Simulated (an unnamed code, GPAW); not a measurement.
# Ballistic transport through stilbene-4,4'-dithiol between two Pd chains, from relaxation to T(E), part 2 of 5

Aim: the conductance of stilbene-4,4'-dithiol between two Pd chains after relaxation, and whether geometry, basis or functional moves it most.

GPAW 26.7.0 and the unnamed code; unnamed-code plane waves; relaxation of the junction with the lead ends held; PAW set soft_1 (the session's first sound run).

So far. Step 2 (Relaxation): The relaxation lowered the energy of the cell by 1.76 eV.

## 3. Plane-wave reference (PBE)

A plane-wave run comes first: its basis does not favour the atoms, so it serves as the reference for the orbital bases.

This step: unnamed-code plane waves; Landauer transmission by layers, zero bias; PAW set soft_1 (unnamed code).

input.yaml

```yaml
crystal:
  lattice:
    - [13.4154339221, 0.0, 0.0]
    - [0.0, 10.8547263833, 0.0]
    - [0.0, 0.0, 52.3968713393]
  atoms:
    - { symbol: Pd, position: [0.5, 0.5, 0.0238563862] }
    - { symbol: Pd, position: [0.5, 0.5, 0.0715691587] }
    - { symbol: Pd, position: [0.5, 0.5, 0.1192819312] }
    - { symbol: Pd, position: [0.5, 0.5, 0.1669947036] }
    - { symbol: Pd, position: [0.5, 0.5, 0.2147074761] }
    - { symbol: Pd, position: [0.5, 0.5, 0.2624202485] }
    - { symbol: Pd, position: [0.4407526135, 0.4790095328, 0.3074972943] }
    - { symbol: Pd, position: [0.5268035271, 0.4971916545, 0.3515065052] }
    - { symbol: S, position: [0.39901661, 0.489100372, 0.3778962607] }
    - { symbol: H, position: [0.5889158828, 0.4908632482, 0.4094971478] }
    - { symbol: C, position: [0.4272095802, 0.487978188, 0.4103461851] }
    - { symbol: C, position: [0.5232699704, 0.4893317037, 0.4217738701] }
    - { symbol: H, position: [0.2689576751, 0.4844072618, 0.4188554013] }
    - { symbol: C, position: [0.3436515175, 0.4856920915, 0.4270539976] }
    - { symbol: C, position: [0.5347063851, 0.4888205813, 0.4480342874] }
    - { symbol: H, position: [0.6100932613, 0.4901065902, 0.4558279454] }
    - { symbol: C, position: [0.3558760741, 0.4852807004, 0.4532053596] }
    - { symbol: C, position: [0.4514954664, 0.4869290824, 0.4649150689] }
    - { symbol: H, position: [0.2899037588, 0.4837115319, 0.4654062962] }
    - { symbol: C, position: [0.4569938218, 0.486747597, 0.4924076353] }
    - { symbol: H, position: [0.6133058514, 0.487734751, 0.4981402433] }
    - { symbol: H, position: [0.3842471373, 0.4858029797, 0.5018575076] }
    - { symbol: C, position: [0.540565146, 0.4873572285, 0.5075958972] }
    - { symbol: H, position: [0.7077761208, 0.4876252941, 0.5345432953] }
    - { symbol: C, position: [0.546150891, 0.4875344227, 0.5350871264] }
    - { symbol: C, position: [0.6418532278, 0.4878249992, 0.5467652563] }
    - { symbol: H, position: [0.3875724055, 0.4872614685, 0.5442308966] }
    - { symbol: C, position: [0.463019688, 0.4876473425, 0.5519952801] }
    - { symbol: C, position: [0.6541747405, 0.4884202695, 0.5729132269] }
    - { symbol: H, position: [0.7289325826, 0.4886812027, 0.5810829487] }
    - { symbol: C, position: [0.474564196, 0.4883178766, 0.5782549579] }
    - { symbol: C, position: [0.5706916394, 0.4888893194, 0.5896502204] }
    - { symbol: H, position: [0.4089628351, 0.4883120225, 0.5905514338] }
    - { symbol: S, position: [0.5991319616, 0.490569369, 0.6220917619] }
    - { symbol: Pd, position: [0.4714854574, 0.4970847356, 0.6485488651] }
    - { symbol: Pd, position: [0.5582219123, 0.4783111639, 0.6924442126] }
    - { symbol: Pd, position: [0.5, 0.5, 0.7375797515] }
    - { symbol: Pd, position: [0.5, 0.5, 0.7852925239] }
    - { symbol: Pd, position: [0.5, 0.5, 0.8330052964] }
    - { symbol: Pd, position: [0.5, 0.5, 0.8807180688] }
    - { symbol: Pd, position: [0.5, 0.5, 0.9284308413] }
    - { symbol: Pd, position: [0.5, 0.5, 0.9761436138] }
kpoints:
  mp_grid: { grid: [1, 1, 2] }
hamiltonian:
  xc: pbe
  pseudopotentials: { kind: paw, paw: { folder: soft_1 } }
scf:
  occupations: { method: fermi_dirac, width: 0.1 }
output:
  transmission:
    leads: [[0, 1]]
    e_range: [-2, 2]
    de: 0.025
    kmesh: [1, 1]
    reduced_basis: true
  write_potential: true
  write_density: true
  volumetric_format: npy
  elf: true
```

The run is started by

```bash
$ dft run input.yaml --threads 4 --pin off --max-ram 8192MiB --backend cpu --events-out ev --progress --plain --runs-dir out
```

Numbers of over 12 decimals in the logs are rounded to 6 here.

The program printed:

```text
Engine: dft, aarch64-unknown-linux-gnu
Pseudopotentials: kind: paw
Pseudopotential: Pd, paw, valence charge 18, recommended cutoff 420 eV (normal), soft_1/Pd.paw
Pseudopotential: S, paw, valence charge 6, recommended cutoff 420 eV (normal), soft_1/S.paw
Pseudopotential: H, paw, valence charge 1, recommended cutoff 420 eV (normal), soft_1/H.paw
Pseudopotential: C, paw, valence charge 4, recommended cutoff 420 eV (normal), soft_1/C.paw
Functional definition: PBE
  parameter kappa = 0.804
  parameter beta = 0.066725
  exchange = pbe_x(kappa = kappa, mu = beta*pi^2/3)
  correlation = pbe_c(beta = beta)
Crystal: 42 atoms, lattice volume = 7630.078 Å³
Basis set: ecut = 420 eV, 149207 PW (Γ)
Bands: 225, of which v1, the nominal top of the filled ones, is band 183 counted from 1 (182 counted from 0)
Symmetry: 1 space group operations
Space group: P1 (ITA 1), of the structure as read, at distance tolerance 2.0e-4 Å
k-points: 2
Non-local potential: Pd, projectors of the file, l = 0: 2, l = 1: 2, l = 2: 2, l = 3: 1
Non-local potential: S, projectors of the file, l = 0: 2, l = 1: 2, l = 2: 1
Non-local potential: H, projectors of the file, l = 0: 2, l = 1: 1
Non-local potential: C, projectors of the file, l = 0: 2, l = 1: 2, l = 2: 1
PAW form: soft (Blöchl's): semilocal exchange-correlation on the pseudo side does not see the compensation charge
PAW one-centre angular grid: Pd, 590 points (default); XC on 64 Gauss nodes
PAW one-centre angular grid: S, 110 points (default); XC on 64 Gauss nodes
PAW one-centre angular grid: H, 110 points (default); XC on 64 Gauss nodes
PAW one-centre angular grid: C, 110 points (default); XC on 64 Gauss nodes
Initial density: superposition of atomic densities (neutral atoms: chi_scale 0, normalization atom)
Initial wavefunctions: pseudopotential atomic-orbital guess
Functional: x = pbe(κ = 0.804, μ = 0.219515), c = pbe(β = 0.066725)
SCF iter   1: F=—  HF=-117057.466522 eV  |F-HF|=—  |Δ(HF+E_count)|=         —  Δρ=5.11e-2  dr2=8.09e2  ethr=3.10e-3  ⟨swp⟩=21.0  Hψ=5250  notcnv=0  defer=7
preconditioner: auto → LDOS  [metal: Δε(μ)=0.023 eV  Ē_g=5.255 eV  σ=0.100 eV  W_gap=0.06  n_scr=584 (ndim 8)  ℏωp=6.2 eV  f_vac=0.842  D(μ)=43.69/eV (n_scr^D=130)  β→1.0]
SCF iter   2: F=—  HF=-117030.865920 eV  |F-HF|=—  |Δ(HF+E_count)|=    2.66e1  Δρ=3.98e-2  dr2=1.32e2  ethr=3.10e-3  ⟨swp⟩=17.0  Hψ=2813  notcnv=0  defer=6
SCF iter   3: F=—  HF=-117005.609643 eV  |F-HF|=—  |Δ(HF+E_count)|=    2.53e1  Δρ=1.28e-2  dr2=1.95e1  ethr=3.10e-3  ⟨swp⟩=5.0  Hψ=1475  notcnv=0  defer=38
SCF iter   4: F=—  HF=-117004.374829 eV  |F-HF|=—  |Δ(HF+E_count)|=    1.23e0  Δρ=5.66e-3  dr2=4.89e0  ethr=3.10e-3  ⟨swp⟩=5.5  Hψ=1260  notcnv=0  defer=31
SCF iter   5: F=—  HF=-117003.605445 eV  |F-HF|=—  |Δ(HF+E_count)|=   7.69e-1  Δρ=2.49e-3  dr2=1.32e0  ethr=1.34e-3  ⟨swp⟩=5.0  Hψ=1183  notcnv=0  defer=31
SCF iter   6: F=—  HF=-117003.580192 eV  |F-HF|=—  |Δ(HF+E_count)|=   2.53e-2  Δρ=1.75e-3  dr2=7.33e-1  ethr=3.61e-4  ⟨swp⟩=3.5  Hψ=951  notcnv=0  defer=33
SCF iter   7: F=—  HF=-117003.547381 eV  |F-HF|=—  |Δ(HF+E_count)|=   3.28e-2  Δρ=8.61e-4  dr2=1.77e-1  ethr=2.00e-4  ⟨swp⟩=2.0  Hψ=871  notcnv=0  defer=33
SCF iter   8: F=—  HF=-117003.543821 eV  |F-HF|=—  |Δ(HF+E_count)|=   3.56e-3  Δρ=3.66e-4  dr2=1.76e-2  ethr=4.85e-5  ⟨swp⟩=3.5  Hψ=1096  notcnv=0  defer=33
SCF iter   9: F=—  HF=-117003.544097 eV  |F-HF|=—  |Δ(HF+E_count)|=   2.76e-4  Δρ=1.92e-4  dr2=6.66e-3  ethr=4.80e-6  ⟨swp⟩=2.0  Hψ=988  notcnv=0  defer=33
[...]
SCF iter  13: F=—  HF=-117003.544596 eV  |F-HF|=—  |Δ(HF+E_count)|=   7.73e-4  Δρ=8.16e-6  dr2=1.04e-5  ethr=1.03e-8  ⟨swp⟩=1.5  Hψ=825  notcnv=0  defer=33
SCF iter  14: F=—  HF=-117003.544601 eV  |F-HF|=—  |Δ(HF+E_count)|=   5.00e-6  Δρ=3.98e-6  dr2=2.37e-6  ethr=2.85e-9  ⟨swp⟩=2.0  Hψ=915  notcnv=0  defer=33
SCF iter  15: F=—  HF=-117003.544604 eV  |F-HF|=—  |Δ(HF+E_count)|=   2.57e-6  Δρ=2.21e-6  dr2=6.53e-7  ethr=6.48e-10  ⟨swp⟩=2.0  Hψ=852  notcnv=0  defer=33
SCF iter  16: F=—  HF=-117003.544604 eV  |F-HF|=—  |Δ(HF+E_count)|=   5.28e-7  Δρ=1.32e-6  dr2=2.45e-7  ethr=1.79e-10  ⟨swp⟩=2.5  Hψ=952  notcnv=0  defer=33
SCF iter  17: F=-117003.544604 eV  HF=-117003.544604 eV  |F-HF|=5.99e-8  |Δ(HF+E_count)|=   2.10e-7  Δρ=6.43e-7  dr2=5.44e-8  ethr=2.73e-11  ⟨swp⟩=53.0  Hψ=3108  notcnv=0
SCF 1 converged in 17 iterations: F = -117003.544604 eV  dr2 = 5.44e-8
[...]
WARN: The input density's exchange-correlation potential varies sharply where the density is thin. Do not read a vacuum level from v_tot or v_xc, or from such a field of the output density. On a cell that repeats whose density bears no net charge and no dipole along the vacuum's axis use v_es (v_loc + v_h of the components); under efield.dipole_correction with no amplitude use v_es + v_field, which holds any external [...]
SCF converged after 17 iterations
the last check of whether an eigenvalue changes by more than its tolerance under the output density was not made (no_room)
Free energy (F): -117003.544604 eV
Harris-Foulkes:  -117003.544604 eV  (|F-HF|=5.99e-8)
Internal energy: -117001.843567 eV  (E = F + TS)
E sigma→0 (E₀):  -117002.694086 eV
Entropy (-TS):   -1.701038 eV (-40.501 meV/atom)
Fermi energy:    -4.030776 eV
--- Per-component energies (eV) ---
  E_band       = -9643.219271
  E_kinetic    = 8778.338080
  E_local      = -134830.296742  (includes V_loc(G=0)·N_el)
  E_nonlocal   = 6377.318720
  E_hartree    = 60440.085123
  E_xc         = -3086.419352
  E_vxc        = -3814.125420  (∫ρ·V_xc dr)
  E_paw        = -63640.203252  (= ΣΔE_a)
  E_vpaw       = -7034.612621  (= ΣTr[D̂ρ^β])
  E_aug_tail   = -0.006803  (compensation charges beyond the density's cutoff)
  E_ewald      = 8959.340660
  E_smearing   = -1.701038  (= −TS)
  E_closure    = -0.000000  (closes the sum)
  Σ components = -117003.544604   (vs F -117003.544604, Δ=0.00e0)
--- Band table (eV) ---
  k-point 0: bands = [... 179 lower, -4.1651, -4.1410, -4.0556, -4.0239, -4.0074, -3.9988, -3.9607, -3.9279, ... 38 higher]
  k-point 1: bands = [... 179 lower, -4.1647, -4.1414, -4.0417, -4.0245, -4.0044, -3.9971, -3.9781, -3.9218, ... 38 higher]
Error: transmission: the layers need 6.36 GiB and 5.85 GiB are left: raise the memory limit; a lower cutoff, a narrower range of energies or a smaller cross-section takes less, and so, most of all in a narrow cell, do fewer energies or wavevectors
```

It took 6.8 min on 4 threads of Arm Neoverse V1, shared host; peak memory 7.3 GiB.

Reading the cycles: dr2 is the Hartree energy of the density residual (eV), the measure of convergence; HF is the Harris–Foulkes estimate of the energy, which meets the free energy F at convergence.

The run ended with an error after its SCF cycle had converged; no result of it is taken.

The program's message: “Error: transmission: the layers need 6.36 GiB and 5.85 GiB are left: raise the memory limit; a lower cutoff, a narrower range of energies or a smaller cross-section takes less, and so, most of all in …”

(Part 2 of 5 ends here.)

[Logs are printed without paths, hosts, clocks, repeated set-up lines and the standing remarks that a program may print on its own settings, such as how far it seeks lower states.]

[Hosts, paths, dates, database ids (printed as entryN), source tags and the programs' standing remarks are cut or masked in the printed files.]
